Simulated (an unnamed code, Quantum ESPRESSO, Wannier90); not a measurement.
# Ballistic channels from Wannier functions: straight Ge chain, spacing 2.54 Å, part 2 of 5

Wanted: localised orbitals and the quantum conductance of this wire: straight Ge chain, spacing 2.54 Å.

Quantum ESPRESSO 7.5 and Wannier90 3.1.0; plane-wave DFT, PBE, GBRV ultrasoft pseudopotentials; cross-check by the unnamed code with PAW datasets.

So far. Step 2 (Ground state): The run needed 8 iterations to bring the estimated error under 1e-07 Ry.

## 4. Neighbour list from wannier90 -pp

Level of this step: maximally localised Wannier functions and ballistic conductance; plane-wave DFT, PBE, GBRV ultrasoft pseudopotentials (Wannier90).

The .win file sets projections and windows: states in the frozen window are kept exactly, the outer window gives room to disentangle.

wan.win

```
num_wann = 4
num_bands = 17
num_iter = 200
num_print_cycles = 20
conv_tol = 1e-8
conv_window = 5
guiding_centres = true
dis_num_iter = 1500
dis_conv_tol = 1e-8
dis_win_min = -14.0004
dis_win_max = 5.9996
dis_froz_max = -1.5004
search_shells = 120
fermi_energy = -3.0004

transport = true
transport_mode = bulk
one_dim_axis = z
dist_cutoff = 17.67
dist_cutoff_mode = one_dim
tran_win_min = -4.0
tran_win_max = 2.0
tran_energy_step = 0.02

bands_plot = true
bands_num_points = 96
begin kpoint_path
G 0.0 0.0 0.0 Z 0.0 0.0 0.5
end kpoint_path

begin projections
Ge:s;p
end projections

begin unit_cell_cart
ang
  8.0000000000 0.0000000000 0.0000000000
  0.0000000000 8.0000000000 0.0000000000
  0.0000000000 0.0000000000 2.5380000000
end unit_cell_cart

begin atoms_frac
  Ge 0.0000000000 0.0000000000 0.0000000000
end atoms_frac

mp_grid = 1 1 14
begin kpoints
  0.0 0.0 0.0000000000
  0.0 0.0 0.0714285714
  0.0 0.0 0.1428571429
  0.0 0.0 0.2142857143
  0.0 0.0 0.2857142857
  0.0 0.0 0.3571428571
  0.0 0.0 0.4285714286
  0.0 0.0 0.5000000000
  0.0 0.0 0.5714285714
  0.0 0.0 0.6428571429
  0.0 0.0 0.7142857143
  0.0 0.0 0.7857142857
  0.0 0.0 0.8571428571
  0.0 0.0 0.9285714286
end kpoints
```

The run is started by

```console
$ OMP_NUM_THREADS=1 wannier90.x -pp wan > wan.pp.log
```

Output:

```text
+---------------------------------------------------+
             |                                                   |
             |                   WANNIER90                       |
             |                                                   |
             +---------------------------------------------------+
             |                                                   |
             |        Welcome to the Maximally-Localized         |
             |        Generalized Wannier Functions code         |
             |                             |
             |                                                   |
             |                                                   |
             |  Wannier90 Developer Group:                       |
             |    Giovanni Pizzi    (EPFL)                       |
             |    Valerio Vitale    (Cambridge)                  |
             |    David Vanderbilt  (Rutgers University)         |
             |    Nicola Marzari    (EPFL)                       |
             |    Ivo Souza         (Universidad del Pais Vasco) |
             |    Arash A. Mostofi  (Imperial College London)    |
             |    Jonathan R. Yates (University of Oxford)       |
             |                                                   |
             |  For the full list of Wannier90 3.x authors,      |
             |  please check the code documentation and the      |
             |  README on the GitHub page of the code            |
             |                                                   |
             |                                                   |
             |  Please cite                                      |
             |                                                   |
             |  [ref] "Wannier90 as a community code:            |
             |        new features and applications",            |
             |        G. Pizzi et al., J. Phys. Cond. Matt. 32,  |
             |        165902 (2020).                             |
             |            |
             |                                                   |
             |  in any publications arising from the use of      |
             |  this code. For the method please cite            |
             |                                                   |
             |  [ref] "Maximally Localized Generalised Wannier   |
             |         Functions for Composite Energy Bands"     |
             |         N. Marzari and D. Vanderbilt              |
             |         Phys. Rev. B 56 12847 (1997)              |
             |                                                   |
             |  [ref] "Maximally Localized Wannier Functions     |
             |         for Entangled Energy Bands"               |
             |         I. Souza, N. Marzari and D. Vanderbilt    |
             |         Phys. Rev. B 65 035109 (2001)             |
             |                                                   |
             |                                                   |
             | Copyright (c) 1996-2020                           |
             |        The Wannier90 Developer Group and          |
             |        individual contributors                    |
             |                                                   |
             |      Release: 3.1.0        5th March    2020      |
             |                                                   |
             | This program is free software; you can            |
             | redistribute it and/or modify it under the terms  |
             | of the GNU General Public License as published by |
             | the Free Software Foundation; either version 2 of |
             | the License, or (at your option) any later version|
             |                                                   |
             | This program is distributed in the hope that it   |
             | will be useful, but WITHOUT ANY WARRANTY; without |
             | even the implied warranty of MERCHANTABILITY or   |
             | FITNESS FOR A PARTICULAR PURPOSE. See the GNU     |
             | General Public License for more details.          |
             |                                                   |
             | You should have received a copy of the GNU General|
             | Public License along with this program; if not,   |
             | write to the Free Software Foundation, Inc.,      |
             | 675 Mass Ave, Cambridge, MA 02139, USA.           |
             |                                                   |
             +---------------------------------------------------+
[date or host left out]
             +---------------------------------------------------+

 ******************************************************************************
 * -> Using CODATA 2006 constant values                                       *
 *    (                      *
 * -> Using Bohr value from CODATA                                            *
 ******************************************************************************

 Running in serial (with parallel executable)

                                    ------
                                    SYSTEM
                                    ------

                              Lattice Vectors (Ang)
                    a_1     8.000000   0.000000   0.000000
                    a_2     0.000000   8.000000   0.000000
                    a_3     0.000000   0.000000   2.538000

                   Unit Cell Volume:     162.43200  (Ang^3)

                        Reciprocal-Space Vectors (Ang^-1)
                    b_1     0.785398   0.000000   0.000000
                    b_2     0.000000   0.785398   0.000000
                    b_3     0.000000   0.000000   2.475644

 *----------------------------------------------------------------------------*
 |   Site       Fractional Coordinate          Cartesian Coordinate (Ang)     |
 +----------------------------------------------------------------------------+
 | Ge   1   0.00000   0.00000   0.00000   |    0.00000   0.00000   0.00000    |
 *----------------------------------------------------------------------------*
                                ------------
                                K-POINT GRID
                                ------------

             Grid size =  1 x  1 x 14      Total points =   14

 *---------------------------------- MAIN ------------------------------------*
 |  Number of Wannier Functions               :                 4             |
 |  Number of Objective Wannier Functions     :                 4             |
[...]
|  Write on-site energies <0n|H|0n> to file  :                 F             |
 |  Use guiding centre to control phases      :                 T             |
 |  Use phases for initial projections        :                 F             |
 |  Iterations before starting guiding centres:                 0             |
 |  Iterations between using guiding centres  :                 1             |
 *----------------------------------------------------------------------------*
 *------------------------------- DISENTANGLE --------------------------------*
 |  Using band disentanglement                :                 T             |
 |  Total number of iterations                :              1500             |
 |  Mixing ratio                              :             0.500             |
 |  Convergence tolerence                     :         1.000E-08             |
 |  Convergence window                        :                 3             |
 *----------------------------------------------------------------------------*
 *-------------------------------- PLOTTING ----------------------------------*
 |  Plotting interpolated bandstructure       :                 T             |
 |   Number of K-path sections                :                 1             |
 |   Divisions along first K-path section     :                96             |
 |   Output format                            :           gnuplot             |
 |   Output mode                              :               s-k             |
 *----------------------------------------------------------------------------*
 |   K-space path sections:                                                   |
 |    From: G       0.000  0.000  0.000     To: Z       0.000  0.000  0.500   |
 *----------------------------------------------------------------------------*
 *------------------------------- TRANSPORT ----------------------------------*
 |  Transport mode                            :              bulk             |
 |   Hamiltonian from external files          :                 F             |
 |   System extended in                       :                 z             |
 |   Centre of the unit cell to which WF are translated (fract. coords):      |
 |                                       0.000000,    0.000000,    0.000000   |
 |  Fermi energy (eV)                         :            -3.000             |
 *----------------------------------------------------------------------------*

 *---------------------------------- K-MESH ----------------------------------*
 +----------------------------------------------------------------------------+
 |                    Distance to Nearest-Neighbour Shells                    |
 |                    ------------------------------------                    |
 |          Shell             Distance (Ang^-1)          Multiplicity         |
 |          -----             -----------------          ------------         |
 |             1                   0.176832                      2            |
 |             2                   0.353663                      2            |
 |             3                   0.530495                      2            |
 |             4                   0.707327                      2            |
 |             5                   0.785398                      4            |
 |             6                   0.805059                      8            |
 |             7                   0.861352                      8            |
 |             8                   0.884159                      2            |
 |             9                   0.947774                      8            |
 |            10                   1.056959                      8            |
 |            11                   1.060990                      2            |
 |            12                   1.110721                      4            |
 |            13                   1.124709                      8            |
 |            14                   1.165667                      8            |
 |            15                   1.182619                      8            |
 |            16                   1.230904                      8            |
[...]
|           113                   2.936296                      8            |
 |           114                   2.945946                      8            |
 |           115                   2.949802                     16            |
 |           116                   2.952695                      8            |
 |           117                   2.966613                     16            |
 |           118                   3.006140                      2            |
 |           119                   3.024029                     16            |
 |           120                   3.035303                     16            |
 +----------------------------------------------------------------------------+
 | The b-vectors are chosen automatically                                     |
 | The following shells are used:   1,  5                                     |
 +----------------------------------------------------------------------------+
 |                        Shell   # Nearest-Neighbours                        |
 |                        -----   --------------------                        |
 |                          1               2                                 |
 |                          5               4                                 |
 +----------------------------------------------------------------------------+
 | Completeness relation is fully satisfied [Eq. (B1), PRB 56, 12847 (1997)]  |
 +----------------------------------------------------------------------------+
 |                  b_k Vectors (Ang^-1) and Weights (Ang^2)                  |
 |                  ----------------------------------------                  |
 |            No.         b_k(x)      b_k(y)      b_k(z)        w_b           |
 |            ---        --------------------------------     --------        |
 |             1         0.000000    0.000000    0.176832    15.990041        |
 |             2         0.000000    0.000000   -0.176832    15.990041        |
 |             3         0.785398    0.000000    0.000000     0.810569        |
 |             4         0.000000    0.785398    0.000000     0.810569        |
 |             5         0.000000   -0.785398    0.000000     0.810569        |
 |             6        -0.785398    0.000000    0.000000     0.810569        |
 +----------------------------------------------------------------------------+
 |                           b_k Directions (Ang^-1)                          |
 |                           -----------------------                          |
 |            No.           x           y           z                         |
 |            ---        --------------------------------                     |
 |             1         0.000000    0.000000    0.176832                     |
 |             2         0.785398    0.000000    0.000000                     |
 |             3         0.000000    0.785398    0.000000                     |
 +----------------------------------------------------------------------------+

 *============================================================================*

 Starting a new Wannier90 calculation ...

 Exiting... wan.nnkp written.
```

## 5. Overlaps and projections

pw2wannier90.x computes the overlaps between neighbouring k-points and the projections.

wan.p2w.in

```
&inputpp
  prefix = 'nscf'
  outdir = './out'
  seedname = 'wan'
  write_mmn = .true.
  write_amn = .true.
  write_unk = .false.
/
```

The run is started by

```console
$ OMP_NUM_THREADS=1 mpirun -n 2 pw2wannier90.x -in wan.p2w.in > wan.p2w.out
```

Output:

```text
[banner, memory and clock lines left out]
Program PW2WANNIER v.7.5 starts

          URL

     Reading nscf_save data

     ./out/nscf.save/

     IMPORTANT: XC functional enforced from input :
     Exchange-correlation= PBE
                           (   1   4   3   4   0   0   0)
     Any further DFT definition will be discarded
     Please, verify this is what you really want

     Check: negative core charge=   -0.000002

     negative rho (up, down):  2.118E-05 0.000E+00
     Reading collected, re-writing distributed wavefunctions

      Spin CASE ( default = unpolarized )

  Wannier mode is: standalone

  -----------------
  *** Reading nnkp
  -----------------

  Checking info from wannier.nnkp file

  - Real lattice is ok
  - Reciprocal lattice is ok
  - K-points are ok
  - Number of wannier functions is ok (  4)
  - All guiding functions are given

  Projections:
    0.000000    0.000000    0.000000  0  1  1    1.000000
    0.000000    0.000000    0.000000  1  1  1    1.000000
    0.000000    0.000000    0.000000  1  2  1    1.000000
    0.000000    0.000000    0.000000  1  3  1    1.000000

  Reading data about k-point neighbours

  All neighbours are found

  Opening pp-files

  *** Compute  A projections

  Number of local k points =       14
       1       2       3       4       5       6       7       8       9      10
      11      12      13      14
  AMN calculated

  ---------------
  *** Compute  M
  ---------------

  Number of local k points =       14
       1       2       3       4       5       6       7       8       9      10
      11      12      13      14
  MMN calculated

  *** Orbital terms are not computed

  *** SHC terms are not computed

  ----------------
  *** Write bands
  ----------------

  *** Plot info is not printed

  *** Parity info is not printed

  ------------
  *** Stop pp
  ------------

     Internal routines:
```

(Part 2 of 5 ends here.)

[Logs are printed without paths, hosts, clocks, repeated set-up lines and the standing remarks that a program may print on its own settings, such as how far it seeks lower states.]

[Hosts, paths, dates, database ids (printed as entryN), source tags and the programs' standing remarks are cut or masked in the printed files.]

[Maps of the electrostatic potential energy from the unnamed code leave out the sawtooth potential of an applied field or a dipole correction, so their vacuum need not be flat; planar profiles and work functions include it.]
